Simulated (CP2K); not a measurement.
# Inner-shell spectrum of formamidine

Aim: the absorption lines of gas-phase formamidine (C K and N K edges), atom by atom, and how they depend on functional, basis and the core-level correction.

Main program and level: CP2K 2026.2; linear-response TDDFT with core-valence separation, all-electron GAPW.

### Step 1. Starting point

Bond lengths: N1–C2 1.351 Å, C2–N3 1.281 Å, N1–H4 1.012 Å, N1–H5 1.014 Å, C2–H6 1.103 Å, N3–H7 1.022 Å. Angles: N1–C2–N3 125.3°, N1–C2–H6 113.8°, N3–C2–H6 120.9°, C2–N1–H4 117.3°, C2–N1–H5 116.9°, H4–N1–H5 113.8°, C2–N3–H7 110.0°.

### Step 2. Geometry

The start structure is a rough guess, built from the bonding pattern.

Contents of run.inp:

```
&GLOBAL
  PROJECT mol
  RUN_TYPE GEO_OPT
  PRINT_LEVEL LOW
  PREFERRED_DIAG_LIBRARY SCALAPACK
&END GLOBAL
&MOTION
  &GEO_OPT
    OPTIMIZER BFGS
    MAX_ITER 60
    MAX_FORCE 6.0E-4
    MAX_DR 6.0E-3
    RMS_DR 3.0E-3
  &END GEO_OPT
&END MOTION
&FORCE_EVAL
  &DFT
    BASIS_SET_FILE_NAME BASIS_MOLOPT_UZH
    POTENTIAL_FILE_NAME POTENTIAL_UZH
    CHARGE 0
    &MGRID
      CUTOFF 320
      REL_CUTOFF 40
    &END MGRID
    &SCF
      EPS_SCF 1.0E-6
      MAX_SCF 60
    &END SCF
    &XC
      &XC_FUNCTIONAL PBE
      &END XC_FUNCTIONAL
    &END XC
  &END DFT
  &SUBSYS
    &CELL
      ABC 10 10 10
      PERIODIC XYZ
    &END CELL
    &TOPOLOGY
      &CENTER_COORDINATES
      &END CENTER_COORDINATES
    &END TOPOLOGY
    &COORD
      N     0.145300    0.731500   -0.469700
      C    -0.084700   -0.564900   -0.166700
      N    -0.517200   -0.995800    0.959000
      H     0.211200    1.383700    0.301300
      H     0.802000    0.917400   -1.219800
      H     0.127900   -1.260400   -0.996300
      H    -0.684400   -0.211500    1.592100
    &END COORD
    &KIND N
      BASIS_SET TZV2P-MOLOPT-PBE-GTH-q5
      POTENTIAL GTH-PBE-q5
    &END KIND
    &KIND C
      BASIS_SET TZV2P-MOLOPT-PBE-GTH-q4
      POTENTIAL GTH-PBE-q4
    &END KIND
    &KIND H
      BASIS_SET TZV2P-MOLOPT-PBE-GTH-q1
      POTENTIAL GTH-PBE-q1
    &END KIND
  &END SUBSYS
&END FORCE_EVAL
```

Launch:

```bash
$ OMP_NUM_THREADS=2 cp2k.psmp -i run.inp -o run.out
```

Numbers of over 12 decimals in the logs are rounded to 6 here.

Output:

```text
 [... set-up and first SCF ...]
    15 DIIS/Diag.  0.83E-06    0.3     0.00000056       -27.9496882199 -1.04E-12
  *** SCF run converged in    15 steps ***
  Electronic density on regular grids:        -18.0000000000       -0.0000000000
  Core density on regular grids:               17.9999999990       -0.0000000010
  Total charge density on r-space grids:       -0.0000000010
  Total charge density g-space grids:          -0.0000000010
  Overlap energy of the core charge distribution:               9.00876e-07
[...]
Total charge density on r-space grids:        0.0000000002
  Total charge density g-space grids:           0.0000000002
  Overlap energy of the core charge distribution:               8.4483e-07
  Self energy of the core charge distribution:                -68.651952
  Core Hamiltonian energy:                                     20.809688
  Hartree energy:                                              28.114204
  Exchange-correlation energy:                                 -8.224204
  Total energy:                                               -27.952263
 ENERGY| Total FORCE_EVAL ( QS ) energy [hartree]            -27.952263
```

It took 44 s on 2 threads of Arm Neoverse V2, shared host; peak memory 0.58 GiB; 80 s of CPU time.

The optimisation converged. Bond lengths (Å): N1–C2 1.380, C2–N3 1.284, N–H 1.014 to 1.031, C–H 1.098.

### Step 3. C K edge, PBEh(45%), aug-cc-pVTZ

One atom of each bonding pattern is excited: C2 (bonded to 2 N and H).

Contents of run.inp:

```
&GLOBAL
  PROJECT mol
  RUN_TYPE ENERGY
  PRINT_LEVEL LOW
  PREFERRED_DIAG_LIBRARY SCALAPACK
&END GLOBAL
&FORCE_EVAL
  &DFT
    BASIS_SET_FILE_NAME EMSL_BASIS_SETS
    POTENTIAL_FILE_NAME POTENTIAL
    AUTO_BASIS RI_XAS MEDIUM
    CHARGE 0
    &MGRID
      CUTOFF 300
      REL_CUTOFF 50
      NGRIDS 5
    &END MGRID
    &QS
      METHOD GAPW
    &END QS
    &POISSON
      PERIODIC NONE
      PSOLVER WAVELET
    &END POISSON
    &SCF
      SCF_GUESS ATOMIC
      EPS_SCF 1.0E-07
      MAX_SCF 60
    &END SCF
    &XC
      &XC_FUNCTIONAL
        &HYB_GGA_XC_PBEH
          _BETA 0.45
        &END HYB_GGA_XC_PBEH
      &END XC_FUNCTIONAL
      &HF
        FRACTION 0.45
        &MEMORY
          MAX_MEMORY 3600
        &END MEMORY
      &END HF
    &END XC
    &XAS_TDP
      &DONOR_STATES
        DEFINE_EXCITED BY_INDEX
        ATOM_LIST 2
        STATE_TYPES 1s
        N_SEARCH 3
        LOCALIZE
      &END DONOR_STATES
      TAMM_DANCOFF T
      N_EXCITED 30
      GRID C 150 200
      &KERNEL
        RI_REGION 3
        &XC_FUNCTIONAL
          &HYB_GGA_XC_PBEH
            _BETA 0.45
          &END HYB_GGA_XC_PBEH
        &END XC_FUNCTIONAL
        &EXACT_EXCHANGE
          FRACTION 0.45
        &END EXACT_EXCHANGE
      &END KERNEL
    &END XAS_TDP
    &LOCALIZE
    &END LOCALIZE
  &END DFT
  &SUBSYS
    &CELL
      ABC 11 11 11
      PERIODIC NONE
    &END CELL
    &TOPOLOGY
      &CENTER_COORDINATES
      &END CENTER_COORDINATES
    &END TOPOLOGY
    &COORD
      N     0.194460    0.756579   -0.467851
      C    -0.073083   -0.559725   -0.149714
      N    -0.560141   -1.042333    0.935722
      H     0.217474    1.442410    0.281069
      H     0.803852    0.952319   -1.254559
      H     0.134795   -1.248347   -0.979453
      H    -0.717358   -0.300904    1.634787
    &END COORD
    &KIND N
      BASIS_SET aug-cc-pVTZ
      POTENTIAL ALL
    &END KIND
    &KIND C
      BASIS_SET aug-cc-pVTZ
      POTENTIAL ALL
    &END KIND
    &KIND H
      BASIS_SET aug-cc-pVTZ
      POTENTIAL ALL
    &END KIND
  &END SUBSYS
&END FORCE_EVAL
```

Output:

```text
[banner, memory and clock lines left out]
 [... set-up lines ...]
 [... banner ...]
 TOTAL NUMBERS AND MAXIMUM NUMBERS
  Total number of            - Atomic kinds:                                   3
                             - Atoms:                                          7
                             - Shell sets:                                    75
                             - Shells:                                        78
                             - Primitive Cartesian functions:                110
                             - Cartesian basis functions:                    265
                             - Spherical basis functions:                    230
  Maximum angular momentum of the orbital basis functions:                     3
 SCF PARAMETERS         Density guess:                                    ATOMIC
                        max_scf:                                              60
                        max_scf_history:                                       0
                        max_diis:                                              4
                        eps_scf:                                        1.00E-07
                        eps_scf_history:                                0.00E+00
                        eps_diis:                                       1.00E-01
                        eps_eigval:                                     1.00E-05
                        level_shift [a.u.]:                             0.000000
                        Mixing method:                           DIRECT_P_MIXING
                        No outer SCF
 Extrapolation method: initial_guess
 Number of electrons:                                                         24
 Number of occupied orbitals:                                                 12
 Number of molecular orbitals:                                                12
 Number of orbital functions:                                                230
 Number of independent orbital functions:                                    230
 SCF WAVEFUNCTION OPTIMIZATION
  Step     Update method      Time    Convergence         Total energy    Change
     1 P_Mix/Diag. 0.40E+00   14.8     0.20058411      -150.5016142917 -1.51E+02
     2 P_Mix/Diag. 0.40E+00    2.4     0.12219261      -150.1535992656  3.48E-01
     3 P_Mix/Diag. 0.40E+00    2.4     0.08577276      -150.0095025496  1.44E-01
     4 DIIS/Diag.  0.11E-01    2.4     0.05921175      -149.9486466937  6.09E-02
     5 DIIS/Diag.  0.14E-01    2.4     0.00638185      -149.8950653212  5.36E-02
     6 DIIS/Diag.  0.26E-01    2.4     0.01168915      -149.8940967698  9.69E-04
     7 DIIS/Diag.  0.70E-02    2.4     0.00182089      -149.8954618067 -1.37E-03
     8 DIIS/Diag.  0.11E-02    2.4     0.00061066      -149.8955071985 -4.54E-05
     9 DIIS/Diag.  0.18E-03    2.4     0.00003791      -149.8955098344 -2.64E-06
    10 DIIS/Diag.  0.74E-04    2.4     0.00001704      -149.8955098591 -2.47E-08
    11 DIIS/Diag.  0.44E-04    2.4     0.00000869      -149.8955098635 -4.46E-09
    12 DIIS/Diag.  0.16E-04    2.4     0.00000416      -149.8955098643 -8.18E-10
    13 DIIS/Diag.  0.86E-05    2.4     0.00000138      -149.8955098644 -1.15E-10
    14 DIIS/Diag.  0.22E-05    2.4     0.00000038      -149.8955098645 -3.43E-11
    15 DIIS/Diag.  0.98E-06    2.4     0.00000018      -149.8955098645 -2.87E-12
    16 DIIS/Diag.  0.32E-06    2.4     0.00000007      -149.8955098645 -1.71E-13
  *** SCF run converged in    16 steps ***
  Electronic density on regular grids:        -18.1722951471        5.8277048529
  Core density on regular grids:               24.0000000000       -0.0000000000
  Hard and soft densities (Lebedev):         -148.2407803739     -142.4130775032
  Total Rho_soft + Rho1_hard - Rho1_soft      -23.9999980178
  Total charge density (r-space):               0.0000019822
  Total Rho_soft + Rho0_soft (g-space):         0.0000019348
  Overlap energy of the core charge distribution:               2.79929e-06
  Self energy of the core charge distribution:               -130.353796
  Core Hamiltonian energy:                                    -20.082849
  Hartree energy:                                              46.286855
  Exchange-correlation energy:                                 -4.885393
  Hartree-Fock Exchange energy:                                -8.898959
  GAPW| Exc from hard and soft atomic rho1:                    -6.755565
  GAPW| local Eh = 1 center integrals:                        -25.205806
  Total energy:                                              -149.895510
  !===========================================================================!
  !                              XAS TDP                                      !
  !    Starting TDDFPT driven X-rays absorption spectroscopy calculations     !
  !===========================================================================!
  # Create and initialize the XAS_TDP environment
 LOCALIZE| The spread relative to a set of orbitals is computed
 LOCALIZE| Orbitals to be localized: Those with index between          1 and        3
 LOCALIZE| Spread defined by the Berry phase operator
 LOCALIZE| Optimal unitary transformation generated by Jacobi algorithm
  XAS_TDP| Reference calculation: Restricted Closed-Shell Kohn-Sham
  XAS_TDP| Tamm-Dancoff Approximation (TDA): On
  XAS_TDP| Transition Dipole Representation: VELOCITY
  XAS_TDP| EPS_PGF_XAS: 1.0E-05 (= EPS_PGF_ORB)
  XAS_TDP| EPS_FILTER: 1.0E-10
  XAS_TDP| Radial Grid(s) Info: Kind,  na,  nr
                                   C, 150, 200
  XAS_TDP| RI Region's Radius:  3.00 Ang
  XAS_TDP| XC Kernel Functional(s) used for the kernel:
 [... set-up lines ...]
  XAS_TDP| Exact Exchange Kernel: Yes
  EXACT_EXCHANGE| Scale: 0.450
  EXACT_EXCHANGE| Potential : Coulomb
  EXACT_EXCHANGE| EPS_SCREENING: 1.0E-08
  XAS_TDP| Overlap matrix occupation:  1.00
  # Localizing core orbitals for better identification
    Spread Functional     sum_in -w_i ln(|z_in|^2)    sum_in w_i(1-|z_in|^2)
                          sum_in w_i(1-|z_in|^2)/n
    Initial Spread (Berry) :                 0.2405043751        0.2402033115
                                             0.0800677705
    Localization by iterative Jacobi rotation
    Localization  for spin   1 converged in      1 iterations
    Spread Functional     sum_in -w_i ln(|z_in|^2)    sum_in w_i(1-|z_in|^2)
                          sum_in w_i(1-|z_in|^2)/n
    Total Spread (Berry) :                   0.2405035834        0.2402025217
                                             0.0800675072
  # Diagonalize localized MOs wrt the KS matrix in the subspace of each excited
    atom for better donor state identification.
  # Assign the relevant subset of the    3  lowest energy MOs to excited atoms
                    Associated    Associated        Distance to   MO spread (Ang^2)
  Spin  MO index    atom index     atom kind    MO center (Ang)   -w_i ln(|z_ij|^2)
     1         3             2             C          7.783E-05           2.760E-02
  # Integrating the xc kernel on the atomic grids ...
      Excited atom, natoms in RI_REGION:
                 2                    7
  # Computing the RI 3-center Coulomb integrals ...
  # Computing the RI 3-center Exchange integrals for batch    1(/   1) of 1 atoms of kind: C
  # Start of calculations for donor state of type 1s for atom   2 of kind C
    The following localized MO(s) have been associated with the donor state(s)
    based on the overlap with the components of a minimal STO basis:
                                             Spin   MO index     overlap(sum)
                                                1          3          1.00732
    The next best overlap for spin 1 is 0.00000 for MO with index    1
    Mulliken population analysis retricted to the associated MO(s) yields:
                                                  Spin  MO index     charge
                                                     1         3      1.009
    Calculations done:
    First singlet XAS excitation energy (eV):                282.436017
  !===========================================================================!
  !     End of TDDFPT driven X-rays absorption spectroscopy calculations      !
  !===========================================================================!
 ENERGY| Total FORCE_EVAL ( QS ) energy [hartree]           -149.895510
```

Run time: 57 s. Hardware: 2 threads; peak memory 2.8 GiB.

230 basis functions. The leading line of an atom is its first one with 35 % of the strongest within 2.5 eV of its lowest line over the strength cut. The first lines with a strength over 0.0015, states within 0.01 eV together:

| atom | energy (eV) | states | strength, one atom |
| --- | --- | --- | --- |
| C2 (bonded to 2 N and H) | 282.44 | 1 | 0.0698 |
|  | 285.47 | 1 | 0.0122 |
|  | 286.03 | 1 | 0.0043 |
|  | 286.69 | 1 | 0.0031 |
|  | 287.22 | 1 | 0.0023 |
|  | 287.55 | 1 | 0.0026 |
|  | 287.86 | 1 | 0.0017 |

On this uncorrected scale the thresholds (GW2X ionisation energy less its shift, from the run below) lie at C2 287.8 eV; lines above them are discretised continuum.

Broadened with Gaussians of full width 0.5 eV, alike atoms added (oscillator strength per eV; rows of zeros left out):

| E (eV) | sum |
| --- | --- |
| 281.75 | 0.001 |
| 282.00 | 0.016 |
| 282.25 | 0.089 |
| 282.50 | 0.125 |
| 282.75 | 0.044 |
| 283.00 | 0.004 |
| 285.00 | 0.002 |
| 285.25 | 0.013 |
| 285.50 | 0.023 |
| 285.75 | 0.013 |
| 286.00 | 0.009 |
| 286.25 | 0.005 |
| 286.50 | 0.005 |
| 286.75 | 0.006 |
| 287.00 | 0.005 |
| 287.25 | 0.006 |
| 287.50 | 0.007 |
| 287.75 | 0.010 |
| 288.00 | 0.020 |
| 288.25 | 0.024 |
| 288.50 | 0.017 |
| 288.75 | 0.011 |
| 289.00 | 0.005 |
| 289.25 | 0.004 |
| 289.50 | 0.005 |
| 289.75 | 0.004 |
| 290.00 | 0.005 |
| 290.25 | 0.010 |
| 290.50 | 0.031 |
| 290.75 | 0.037 |
| 291.00 | 0.018 |
| 291.25 | 0.006 |
| 291.50 | 0.002 |
| 291.75 | 0.006 |
| 292.00 | 0.012 |
| 292.25 | 0.014 |
| 292.50 | 0.025 |
| 292.75 | 0.030 |
| 293.00 | 0.013 |
| 293.25 | 0.013 |
| 293.50 | 0.032 |
| 293.75 | 0.027 |
| 294.00 | 0.011 |
| 294.25 | 0.006 |

### Step 4. GW2X correction, C K edge

Changed: GW2X switched on. The orbitals of the earlier run with this functional and basis are copied in, so most of the SCF is skipped.

Edit run.inp of step 3 so:

```diff
@@ -25,3 +25,3 @@
     &SCF
-      SCF_GUESS ATOMIC
+      SCF_GUESS RESTART
       EPS_SCF 1.0E-07
@@ -64,2 +64,4 @@
       &END KERNEL
+      &GW2X
+      &END GW2X
     &END XAS_TDP
```

Output:

```text
 [... SCF ...]
 Total energy:                                              -149.895510
 [...]
  # Start of calculations for donor state of type 1s for atom   2 of kind C
    The following localized MO(s) have been associated with the donor state(s)
    based on the overlap with the components of a minimal STO basis:
                                             Spin   MO index     overlap(sum)
                                                1          3          1.00732
    The next best overlap for spin 1 is 0.00000 for MO with index    1
    Mulliken population analysis retricted to the associated MO(s) yields:
                                                  Spin  MO index     charge
                                                     1         3      1.009
    - GW2X correction for donor MO with spin  1 and MO index    3:
                             iteration                convergence (eV)
                                     1                       12.174043
                                     2                        1.651838
                                     3                        0.013344
                                     4                        0.000001
      Final GW2X shift for this donor MO (eV):   5.240822
    Calculations done:
    First singlet XAS excitation energy (eV):                287.676843
    Ionization potentials for XPS (GW2X):                    293.003435
  !===========================================================================!
  !     End of TDDFPT driven X-rays absorption spectroscopy calculations      !
  !===========================================================================!
 ENERGY| Total FORCE_EVAL ( QS ) energy [hartree]           -149.131058
```

Wall time 23 s (2 threads); peak memory 3 GiB; 42 s of CPU time.

The closing ENERGY line (-149.131 Ha) differs from the SCF total energy (-149.896 Ha); it is printed after the GW2X step and isn't used here.

Against PBEh(45%) in aug-cc-pVTZ, the leading line moves by +5.24 eV, to 287.68 eV.

| atom | GW2X shift (eV) | core ionisation energy (eV) | leading line (eV) | term value (eV) |
| --- | --- | --- | --- | --- |
| C2 | 5.24 | 293.00 | 287.68 | 5.32 |

[end of part 1 of 3]

[Banner, clock and machine lines of the logs are left out without a mark of their own.]

[Logs are printed without paths, hosts, clocks, repeated set-up lines and the standing remarks that a program may print on its own settings, such as how far it seeks lower states.]

[Hosts, paths, dates, database ids (printed as entryN), source tags and the programs' standing remarks are cut or masked in the printed files.]
